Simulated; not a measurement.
# GaSb (model cell, started as layered BN type): from the cell to its phonons

Aim: the vibrations of GaSb (model cell, started as layered BN type), their spectra, and whether the structure is stable.

Program: an electronic-structure code. Level of theory: DFT PBEsol, scalar-relativistic, plane waves, PAW; PAW set soft_1. Results are calculated unless marked as measured.

The structure was built from a prototype and need not be the compound's stable phase.

### 1. The starting structure

The structure is hexagonal, space group P6_3/mmc (No. 194). Conventional cell: a = 4.573 Å, b = 4.573 Å, c = 6.601 Å, α = 90.00°, β = 90.00°, γ = 120.00°. Nearest to Ga lie 3 Sb at 2.64 Å. Nearest to Sb lie 3 Ga at 2.64 Å. Farther neighbours are not listed.

### 2. Relaxation

The cell and atoms are relaxed, since residual forces and stress would shift the frequencies.

The input, input.yaml:

```yaml
crystal:
  lattice:
    - [4.57331, 0.0, 0.0]
    - [-2.28665, 3.9606, 0.0]
    - [0.0, 0.0, 6.601]
  atoms:
    - { symbol: Ga, position: [0.333333, 0.666667, 0.25] }
    - { symbol: Ga, position: [0.666667, 0.333333, 0.75] }
    - { symbol: Sb, position: [0.666667, 0.333333, 0.25] }
    - { symbol: Sb, position: [0.333333, 0.666667, 0.75] }
kpoints:
  mp_grid: { grid: [12, 12, 6] }
hamiltonian:
  xc: pbesol
  pseudopotentials: { kind: paw, paw: { folder: soft_1 }, xc_functional: pbe }
scf:
  occupations: { method: gaussian, width: 0.1 }
output:
  forces: true
  stress: true
  eigenvalues: true
relax:
  adjacent_minimum: "off"
  f_tol: 0.005
  max_steps: 80
  cell: { stress_tol: 0.05 }
```

Launch:

```bash
dft run input.yaml --threads 4 --pin off --max-ram 10240MiB --backend cpu --events-out ev --progress --plain --runs-dir out
```

Numbers of over 12 decimals in the logs are rounded to 6 here.

What it wrote:

```text
Warning: the atoms were moved onto the symmetric positions of the space group found under crystal.symmetry.tolerance 1.0e-5 (fractional; no operation is sought that the atoms, as they stand in a round, miss by more than twice it, and no atom is moved by as much as it), and the run uses the moved positions. Before a round's move an operation carried an atom to 4.57e-6 Å from where it should land, the largest such dist [...]
Engine: dft, aarch64-unknown-linux-gnu
Pseudopotentials: kind: paw
Pseudopotential: Ga, paw, valence charge 13, recommended cutoff 420 eV (normal), soft_1/Ga.paw
Pseudopotential: Sb, paw, valence charge 15, recommended cutoff 420 eV (normal), soft_1/Sb.paw
Functional definition: PBEsol
  exchange = pbesol_x
  correlation = pbesol_c
Crystal: 4 atoms, lattice volume = 119.564 Å³
Basis set: ecut = 420 eV, 2333 PW (Γ), exchange–correlation on 64×64×90 points (8 copies of the dense FFT grid, shifted against one another)
Bands: 34, of which v1, the nominal top of the filled ones, is band 28 counted from 1 (27 counted from 0)
Symmetry: 24 space group operations
Space group: P63/mmc (ITA 194), of the structure as read, at distance tolerance 4.9e-5 Å
k-points: 76 of 864
Non-local potential: Ga, projectors of the file, l = 0: 2, l = 1: 2, l = 2: 3, l = 3: 1
Non-local potential: Sb, projectors of the file, l = 0: 2, l = 1: 2, l = 2: 2, l = 3: 1
PAW form: soft (Blöchl's): semilocal exchange-correlation on the pseudo side does not see the compensation charge
PAW frozen core: Ga, regenerated for the run's functional, and the local potential with it (the file was generated under x = pbe(κ = 0.804, μ = 0.219515), c = pbe(β = 0.066725))
PAW frozen core: Sb, regenerated for the run's functional, and the local potential with it (the file was generated under x = pbe(κ = 0.804, μ = 0.219515), c = pbe(β = 0.066725))
PAW one-centre angular grid: Ga, 590 points (default); XC on 64 Gauss nodes
PAW one-centre angular grid: Sb, 590 points (default); XC on 64 Gauss nodes
Initial density: superposition of atomic densities (chi_scale 0.1, normalization cell, long waves kept (reshape's long-wave potential 0.00 eV rms))
Initial wavefunctions: pseudopotential atomic-orbital guess
Functional: x = pbesol(κ = 0.804, μ = 0.123457), c = pbesol(β = 0.046)
SCF iter   1: F=—  HF=-20302.081301 eV  |F-HF|=—  |Δ(HF+E_count)|=         —  Δρ=2.63e-2  dr2=5.69e-1  ethr=3.10e-3  ⟨swp⟩=6.2  Hψ=11535  notcnv=0
preconditioner: auto → LDOS  [metal: Δε(μ)=0.032 eV  Ē_g=13.611 eV  σ=0.100 eV  W_gap=0.18  n_scr=22 (ndim 8)  ℏωp=20.4 eV  f_vac=0.047  D(μ)=2.99/eV (n_scr^D=22)  β→1.0]
SCF iter   2: F=—  HF=-20301.960835 eV  |F-HF|=—  |Δ(HF+E_count)|=   1.20e-1  Δρ=6.08e-3  dr2=4.29e-2  ethr=1.02e-3  ⟨swp⟩=2.6  Hψ=5750  notcnv=0  defer=87
SCF iter   3: F=—  HF=-20301.951111 eV  |F-HF|=—  |Δ(HF+E_count)|=   9.72e-3  Δρ=2.65e-3  dr2=8.13e-3  ethr=7.66e-5  ⟨swp⟩=2.0  Hψ=4990  notcnv=0  defer=87
SCF iter   4: F=—  HF=-20301.947155 eV  |F-HF|=—  |Δ(HF+E_count)|=   3.96e-3  Δρ=8.20e-4  dr2=8.62e-4  ethr=1.45e-5  ⟨swp⟩=2.0  Hψ=4633  notcnv=0  defer=87
SCF iter   5: F=—  HF=-20301.947188 eV  |F-HF|=—  |Δ(HF+E_count)|=   3.31e-5  Δρ=4.36e-4  dr2=1.97e-4  ethr=1.54e-6  ⟨swp⟩=3.0  Hψ=4859  notcnv=0  defer=87
SCF iter   6: F=—  HF=-20301.947040 eV  |F-HF|=—  |Δ(HF+E_count)|=   1.48e-4  Δρ=7.82e-5  dr2=1.23e-5  ethr=3.51e-7  ⟨swp⟩=2.0  Hψ=3741  notcnv=0  defer=87
SCF iter   7: F=—  HF=-20301.947045 eV  |F-HF|=—  |Δ(HF+E_count)|=   4.51e-6  Δρ=1.64e-5  dr2=4.40e-7  ethr=2.20e-8  ⟨swp⟩=2.0  Hψ=3130  notcnv=0  defer=87
SCF iter   8: F=-20301.947045 eV  HF=-20301.947045 eV  |F-HF|=4.91e-10  |Δ(HF+E_count)|=   3.10e-8  Δρ=2.12e-6  dr2=6.04e-9  ethr=1.79e-10  ⟨swp⟩=10.1  Hψ=12817  notcnv=0
SCF 1 converged in 8 iterations: F = -20301.947045 eV  dr2 = 6.04e-9
  greatest PAW one-centre occupation: 0.996 electrons in one spin orbital (limit 2), on the Sb atom at site 3 (counted from 0), in its partial waves of l = 2
relax step   1: F+E_penalty+E_count = -20301.94704480 eV  Δ(F+E_penalty+E_count) = +0.000e0 eV  max|allowed force component| = 1.041e-17 eV/Å  Δτ_max = 0.0000 Å  P = -1.636 GPa  Ω = 119.564 Å³  (8 SCF iters, dr2 threshold 1.00e-7 eV, accepted)
Crystal: 4 atoms, lattice volume = 113.583 Å³
Basis set: ecut = 420 eV, 2235 PW (Γ), exchange–correlation on 64×64×90 points (8 copies of the dense FFT grid, shifted against one another)
Initial density: handed on by an earlier stage of this run
Initial wavefunctions: those handed on with the density
iter 1 solved again at ethr=2.35e-5 eV; its pass at ethr=3.10e-3 eV (dr2=1.32e-2 eV) is discarded
SCF iter   1: F=—  HF=-20302.106263 eV  |F-HF|=—  |Δ(HF+E_count)|=         —  Δρ=2.62e-3  dr2=1.29e-2  ethr=2.35e-5  ⟨swp⟩=1.9  Hψ=14956  notcnv=0
preconditioner: auto → LDOS  [metal: Δε(μ)=0.003 eV  Ē_g=13.649 eV  σ=0.100 eV  W_gap=0.02  n_scr=22 (ndim 8)  ℏωp=20.9 eV  f_vac=0.089  D(μ)=2.69/eV (n_scr^D=22)  β→1.0]
SCF iter   2: F=—  HF=-20302.102948 eV  |F-HF|=—  |Δ(HF+E_count)|=   3.31e-3  Δρ=9.07e-4  dr2=6.64e-4  ethr=2.31e-5  ⟨swp⟩=2.4  Hψ=3743  notcnv=0
SCF iter   3: F=—  HF=-20302.103338 eV  |F-HF|=—  |Δ(HF+E_count)|=   3.89e-4  Δρ=8.22e-4  dr2=5.20e-4  ethr=1.19e-6  ⟨swp⟩=3.1  Hψ=4859  notcnv=0
SCF iter   4: F=—  HF=-20302.102870 eV  |F-HF|=—  |Δ(HF+E_count)|=   4.68e-4  Δρ=1.03e-4  dr2=6.62e-6  ethr=9.29e-7  ⟨swp⟩=2.1  Hψ=3980  notcnv=0
SCF iter   5: F=—  HF=-20302.102862 eV  |F-HF|=—  |Δ(HF+E_count)|=   8.02e-6  Δρ=9.21e-6  dr2=8.05e-8  ethr=7.14e-10  ⟨swp⟩=6.3  Hψ=15885  notcnv=0
SCF iter   6: F=-20302.102862 eV  HF=-20302.102862 eV  |F-HF|=8.35e-9  |Δ(HF+E_count)|=   3.38e-8  Δρ=2.95e-6  dr2=9.60e-9  ethr=1.44e-10  ⟨swp⟩=3.0  Hψ=10884  notcnv=0
SCF 2 converged in 6 iterations: F = -20302.102862 eV  dr2 = 9.60e-9
relax step   2: F+E_penalty+E_count = -20302.10286184 eV  Δ(F+E_penalty+E_count) = -1.558e-1 eV  max|allowed force component| = 1.388e-17 eV/Å  Δτ_max = 0.0000 Å  P = -0.305 GPa  Ω = 113.583 Å³  energy of the carried Pulay correction = +7.711e-4 eV  (6 SCF iters, dr2 threshold 4.00e-7 eV, accepted)
Crystal: 4 atoms, lattice volume = 112.015 Å³
Basis set: ecut = 420 eV, 2209 PW (Γ), exchange–correlation on 64×64×90 points (8 copies of the dense FFT grid, shifted against one another)
iter 1 solved again at ethr=1.75e-5 eV; its pass at ethr=3.10e-3 eV (dr2=9.80e-3 eV) is discarded
SCF iter   1: F=—  HF=-20302.237718 eV  |F-HF|=—  |Δ(HF+E_count)|=         —  Δρ=2.70e-3  dr2=9.36e-3  ethr=1.75e-5  ⟨swp⟩=2.0  Hψ=17598  notcnv=0
preconditioner: auto → LDOS  [metal: Δε(μ)=0.052 eV  Ē_g=13.634 eV  σ=0.100 eV  W_gap=0.27  n_scr=22 (ndim 8)  ℏωp=21.1 eV  f_vac=0.098  D(μ)=2.28/eV (n_scr^D=20)  β→1.0]
SCF iter   2: F=—  HF=-20302.236307 eV  |F-HF|=—  |Δ(HF+E_count)|=   1.41e-3  Δρ=7.57e-4  dr2=4.30e-4  ethr=1.67e-5  ⟨swp⟩=2.3  Hψ=3782  notcnv=0
SCF iter   3: F=—  HF=-20302.236616 eV  |F-HF|=—  |Δ(HF+E_count)|=   3.09e-4  Δρ=7.03e-4  dr2=3.48e-4  ethr=7.67e-7  ⟨swp⟩=3.0  Hψ=4733  notcnv=0
SCF iter   4: F=—  HF=-20302.236297 eV  |F-HF|=—  |Δ(HF+E_count)|=   3.18e-4  Δρ=1.00e-4  dr2=7.91e-6  ethr=6.22e-7  ⟨swp⟩=3.0  Hψ=4719  notcnv=0
SCF iter   5: F=-20302.236290 eV  HF=-20302.236290 eV  |F-HF|=1.88e-7  |Δ(HF+E_count)|=   7.11e-6  Δρ=1.20e-5  dr2=2.47e-7  ethr=7.14e-10  ⟨swp⟩=7.9  Hψ=18723  notcnv=0
SCF 3 converged in 5 iterations: F = -20302.236290 eV  dr2 = 2.47e-7
relax step   3: F+E_penalty+E_count = -20302.23629013 eV  Δ(F+E_penalty+E_count) = -1.334e-1 eV  max|allowed force component| = 6.014e-17 eV/Å  Δτ_max = 0.0000 Å  P = -0.380 GPa  Ω = 112.015 Å³  energy of the carried Pulay correction = +1.010e-3 eV  (5 SCF iters, dr2 threshold 4.00e-7 eV, accepted)
[...]
relax step   4: F+E_penalty+E_count = -20302.23976865 eV  Δ(F+E_penalty+E_count) = -3.479e-3 eV  max|allowed force component| = 3.759e-17 eV/Å  Δτ_max = 0.0000 Å  P = +1.414 GPa  Ω = 108.378 Å³  energy of the carried Pulay correction = +1.518e-3 eV  (5 SCF iters, dr2 threshold 4.00e-7 eV, accepted)
[...]
relax step   5: F+E_penalty+E_count = -20302.26128048 eV  Δ(F+E_penalty+E_count) = -2.151e-2 eV  max|allowed force component| = 8.327e-17 eV/Å  Δτ_max = 0.0000 Å  P = -0.022 GPa  Ω = 111.088 Å³  energy of the carried Pulay correction = +1.148e-3 eV  (5 SCF iters, dr2 threshold 4.00e-7 eV, accepted)
[...]
relax step   6: F+E_penalty+E_count = -20302.26214150 eV  Δ(F+E_penalty+E_count) = -8.610e-4 eV  max|allowed force component| = 1.434e-16 eV/Å  Δτ_max = 0.0000 Å  P = -0.022 GPa  Ω = 111.126 Å³  energy of the carried Pulay correction = +1.147e-3 eV  (4 SCF iters, dr2 threshold 3.42e-7 eV, accepted)
Basis set: ecut = 420 eV, 2173 PW (Γ), exchange–correlation on 64×64×80 points (8 copies of the dense FFT grid, shifted against one another)
Initial wavefunctions: pseudopotential atomic-orbital guess (no wavefunctions were taken with the density)
iter 1 solved again at ethr=4.37e-7 eV; its pass at ethr=3.10e-3 eV (dr2=2.45e-4 eV) is discarded
SCF iter   1: F=—  HF=-20302.260190 eV  |F-HF|=—  |Δ(HF+E_count)|=         —  Δρ=3.50e-4  dr2=6.71e-6  ethr=4.37e-7  ⟨swp⟩=3.0  Hψ=17459  notcnv=0
preconditioner: auto → LDOS  [metal: Δε(μ)=0.023 eV  Ē_g=13.613 eV  σ=0.100 eV  W_gap=0.13  n_scr=22 (ndim 8)  ℏωp=21.1 eV  f_vac=0.097  D(μ)=2.80/eV (n_scr^D=20)  β→1.0]
SCF iter   2: F=—  HF=-20302.261337 eV  |F-HF|=—  |Δ(HF+E_count)|=   1.15e-3  Δρ=1.62e-5  dr2=3.86e-7  ethr=1.20e-8  ⟨swp⟩=2.2  Hψ=3978  notcnv=0
SCF iter   3: F=—  HF=-20302.261336 eV  |F-HF|=—  |Δ(HF+E_count)|=   5.94e-7  Δρ=1.94e-5  dr2=2.62e-7  ethr=6.89e-10  ⟨swp⟩=2.7  Hψ=4792  notcnv=0
SCF iter   4: F=—  HF=-20302.261336 eV  |F-HF|=—  |Δ(HF+E_count)|=   2.29e-7  Δρ=3.74e-6  dr2=2.56e-8  ethr=4.68e-10  ⟨swp⟩=2.0  Hψ=3835  notcnv=0
SCF iter   5: F=—  HF=-20302.261336 eV  |F-HF|=—  |Δ(HF+E_count)|=  8.99e-10  Δρ=1.45e-6  dr2=3.34e-9  ethr=4.57e-11  ⟨swp⟩=2.0  Hψ=4034  notcnv=0
SCF iter   6: F=-20302.261336 eV  HF=-20302.261336 eV  |F-HF|=6.18e-11  |Δ(HF+E_count)|=  3.06e-10  Δρ=2.48e-7  dr2=3.82e-11  ethr=1.00e-12  ⟨swp⟩=4.0  Hψ=13218  notcnv=0
SCF 7 converged in 6 iterations: F = -20302.261336 eV  dr2 = 3.82e-11
relax step   7: F+E_penalty+E_count = -20302.26133618 eV  Δ(F+E_penalty+E_count) = +8.053e-4 eV  max|allowed force component| = 1.125e-16 eV/Å  Δτ_max = 0.0000 Å  P = -0.026 GPa  Ω = 111.126 Å³  stress off target by 3.60e-2 GPa  SCF on the basis re-selected at this cell (its energy is not comparable with the rows above)  (6 SCF iters)
basis re-selected at this cell: Δ(F+E_penalty+E_count) = +8.053e-4 eV, ΔP = -0.004 GPa vs the last step (what re-selecting the basis moved, of the pressure what is left beyond the Pulay correction that the steps carried, after the strain that the cell walked since its last selection, with what the two solves' SCF thresholds leave and, on support functions, any second-order correction that the steps lacked; it is no measure of the basis error at this ecutwfc). The dense FFT grid was sized anew with the basis: this SCF ran on 32×32×40 points, the steps before it on 32×32×45, so part of this shift can come from that change (see relax.cell in the input reference). [rest of the remark cut]
SCF converged after 6 iterations
Free energy (F): -20302.261336 eV
Harris-Foulkes:  -20302.261336 eV  (|F-HF|=6.18e-11)
Internal energy: -20302.247363 eV  (E = F + TS)
E sigma→0 (E₀):  -20302.254349 eV
Entropy (-TS):   -0.013973 eV (-3.493 meV/atom)
Fermi energy:    7.856197 eV
--- Per-component energies (eV) ---
  E_band       = -502.782064
  E_kinetic    = 549.896319
  E_local      = -6667.612471  (includes V_loc(G=0)·N_el)
  E_nonlocal   = 594.339928
  E_hartree    = 3415.713601
  E_xc         = -321.873223
  E_vxc        = -293.276973  (∫ρ·V_xc dr)
  E_paw        = -12833.552632  (= ΣΔE_a)
  E_vpaw       = -1517.555801  (= ΣTr[D̂ρ^β])
  E_aug_tail   = -0.000149  (compensation charges beyond the density's cutoff)
  E_ewald      = -5041.548404
  E_core_change = 2.389668  (= ΣΔE_core)
  E_smearing   = -0.013973  (= −TS)
  E_closure    = -0.000000  (closes the sum)
  Σ components = -20302.261336   (vs F -20302.261336, Δ=0.00e0)
--- Forces (eV/Å), atoms counted from 1 ---
  atom   1  Ga    -0.00000000     0.00000000    -0.00000000
  atom   2  Ga     0.00000000    -0.00000000     0.00000000
  atom   3  Sb     0.00000000    -0.00000000     0.00000000
  atom   4  Sb    -0.00000000     0.00000000    -0.00000000
  max |Σ_I F_I| component: 3.12e-17 eV/Å
--- Stress (GPa, compression-positive) ---
       -0.021019      -0.000000      -0.000000
       -0.000000      -0.021019       0.000000
       -0.000000       0.000000      -0.036022
  P = ⅓ Tr σ = -0.0260 GPa (-0.260 kbar)
--- Band table (eV; the first three rows and the last of 76) ---
  k-point 0: bands = [... 24 lower, 5.5472, 5.5472, 7.8733, 7.8733, 7.8837, 8.1623, 9.8830, 9.8830, ... 2 higher]
  k-point 1: bands = [... 24 lower, 5.6631, 5.6631, 6.6025, 7.6621, 7.6621, 9.6857, 9.9256, 9.9256, ... 2 higher]
  k-point 2: bands = [... 24 lower, 5.9997, 5.9997, 6.0319, 7.1315, 7.1315, 10.1766, 10.1766, 10.1994, ... 2 higher]
  k-point 75: bands = [... 24 lower, 4.4934, 4.4934, 8.7992, 8.7992, 10.4421, 10.4421, 11.3368, 11.3368, ... 2 higher]
--- Relaxed structure (6 steps of the walk, 6 accepted, 1 SCFs on fresh bases) ---
  F+E_penalty+E_count = -20302.26133618 eV   max|allowed force component| = 1.125e-16 eV/Å   (the final SCF, on the basis selected at the relaxed cell)
  cell:  # Å, volume = 111.1257 Å³
    - [4.717710, -2.9779003328729575e-6, 0]
    - [-2.358853, 4.085659, 0]
    - [0, 0, 5.765292]
  atoms:
    - { symbol: Ga, position: [0.333333, 0.666667, 0.25] }
    - { symbol: Ga, position: [0.666667, 0.333333, 0.750000] }
    - { symbol: Sb, position: [0.666667, 0.333333, 0.25] }
    - { symbol: Sb, position: [0.333333, 0.666667, 0.750000] }
```

The job ended after 33 s (4 threads of Arm Neoverse V2, shared host; peak memory 0.52 GiB; 2.1 min of CPU time).

Relaxation path:

| step | energy less that of the first step (eV) | largest force component (eV/Å) | pressure (GPa) | volume (Å³) |
| --- | --- | --- | --- | --- |
| 1 | 0.0000 | 0.0000 | -1.64 | 119.56 |
| 2 | -0.1558 | 0.0000 | -0.30 | 113.58 |
| 3 | -0.2892 | 0.0000 | -0.38 | 112.01 |
| 4 | -0.2927 | 0.0000 | 1.41 | 108.38 |
| 5 | -0.3142 | 0.0000 | -0.02 | 111.09 |
| 6 | -0.3151 | 0.0000 | -0.02 | 111.13 |
| 7* | -0.3143 | 0.0000 | -0.03 | 111.13 |

Relaxation steps marked * repeat the geometry before them on a plane-wave basis chosen anew for their cell, so energy and pressure can jump there.

Forces are held to the 24 operations that the run works with; a distortion that breaks them can't arise in this run.

| cell as run | before | after | change |
| --- | --- | --- | --- |
| a (Å) | 4.573 | 4.718 | +3.2 % |
| b (Å) | 4.573 | 4.718 | +3.2 % |
| c (Å) | 6.601 | 5.765 | -12.7 % |
| volume (Å³/atom) | 29.89 | 27.78 | -7.1 % |

Final coordinates:

```cif
data_structure
_symmetry_space_group_name_H-M 'P 1'
_symmetry_Int_Tables_number 1
_cell_length_a 4.7177
_cell_length_b 4.7177
_cell_length_c 5.7653
_cell_angle_alpha 90.000
_cell_angle_beta 90.000
_cell_angle_gamma 120.000
_cell_volume 111.13
loop_
_atom_site_label
_atom_site_type_symbol
_atom_site_fract_x
_atom_site_fract_y
_atom_site_fract_z
_atom_site_occupancy
Ga1 Ga 0.33333 0.66667 0.25000 1
Ga2 Ga 0.66667 0.33333 0.75000 1
Sb3 Sb 0.66667 0.33333 0.25000 1
Sb4 Sb 0.33333 0.66667 0.75000 1
```

This step gave:

```
pressure          : -0.02602 GPa
volume per atom   : 27.78 Å³
gap on the k-mesh : 0 eV
```

In this step the volume went from 29.89 to 27.78 Å³/atom.

### 3. Tight relaxation

Phonons need a cell at rest on their own settings, so the relaxation is repeated with tight tolerances on forces and stress on the k mesh and occupations of the first response run.

input.yaml, the sections that differ from step 2:

```yaml
crystal:
  lattice:
    - [4.7177103947, -2.9779e-06, 0.0]
    - [-2.3588526184, 4.0856585385, 0.0]
    - [0.0, 0.0, 5.7652919217]
  atoms:
    - { symbol: Ga, position: [0.3333333333, 0.6666666667, 0.25] }
    - { symbol: Ga, position: [0.6666666667, 0.3333333333, 0.75] }
    - { symbol: Sb, position: [0.6666666667, 0.3333333333, 0.25] }
    - { symbol: Sb, position: [0.3333333333, 0.6666666667, 0.75] }
scf:
  occupations: { method: methfessel_paxton, width: 0.2 }
relax:
  adjacent_minimum: "off"
  f_tol: 0.001
  max_steps: 60
  cell: { stress_tol: 0.01 }
# kpoints, hamiltonian, output: as in step 2
```

What it wrote:

```text
[...]
Crystal: 4 atoms, lattice volume = 111.126 Å³
Basis set: ecut = 420 eV, 2173 PW (Γ), exchange–correlation on 64×64×80 points (8 copies of the dense FFT grid, shifted against one another)
Bands: 34, of which v1, the nominal top of the filled ones, is band 28 counted from 1 (27 counted from 0)
Symmetry: 24 space group operations
[...]
k-points: 76 of 864
[...]
--- Relaxed structure (3 steps of the walk, 3 accepted, 1 SCFs on fresh bases) ---
[...]
cell:  # Å, volume = 111.0606 Å³
    - [4.716015, -2.976837367534046e-6, 0.0]
    - [-2.358005, 4.084190, 0.0]
    - [0.0, 0.0, 5.766060]
  atoms:
    - { symbol: Ga, position: [0.333333, 0.666667, 0.25] }
    - { symbol: Ga, position: [0.666667, 0.333333, 0.750000] }
    - { symbol: Sb, position: [0.666667, 0.333333, 0.25] }
    - { symbol: Sb, position: [0.333333, 0.666667, 0.750000] }
[key lines of the parts left out:]
SCF converged after 6 iterations
Free energy (F): -20302.256422 eV
Fermi energy:    7.868990 eV
P = ⅓ Tr σ = -0.0004 GPa (-0.004 kbar)
```

The job ended after 15 s (4 threads; peak memory 0.49 GiB).

Little changed from the start: no atom moved by 0.005 Å and no cell edge by 0.1 %.

This step gave:

* pressure: -4.26e-4 GPa
* volume per atom: 27.77 Å³

The forces vanish by symmetry and the pressure is 0.000 GPa, within the tolerances set. The cell now holds 27.77 Å³/atom.

(Continued in part 2 of 2.)

[Logs are printed without paths, hosts, clocks, repeated set-up lines and the standing remarks that a program may print on its own settings, such as how far it seeks lower states.]

[Hosts, paths, dates, database ids (printed as entryN), source tags and the programs' standing remarks are cut or masked in the printed files.]
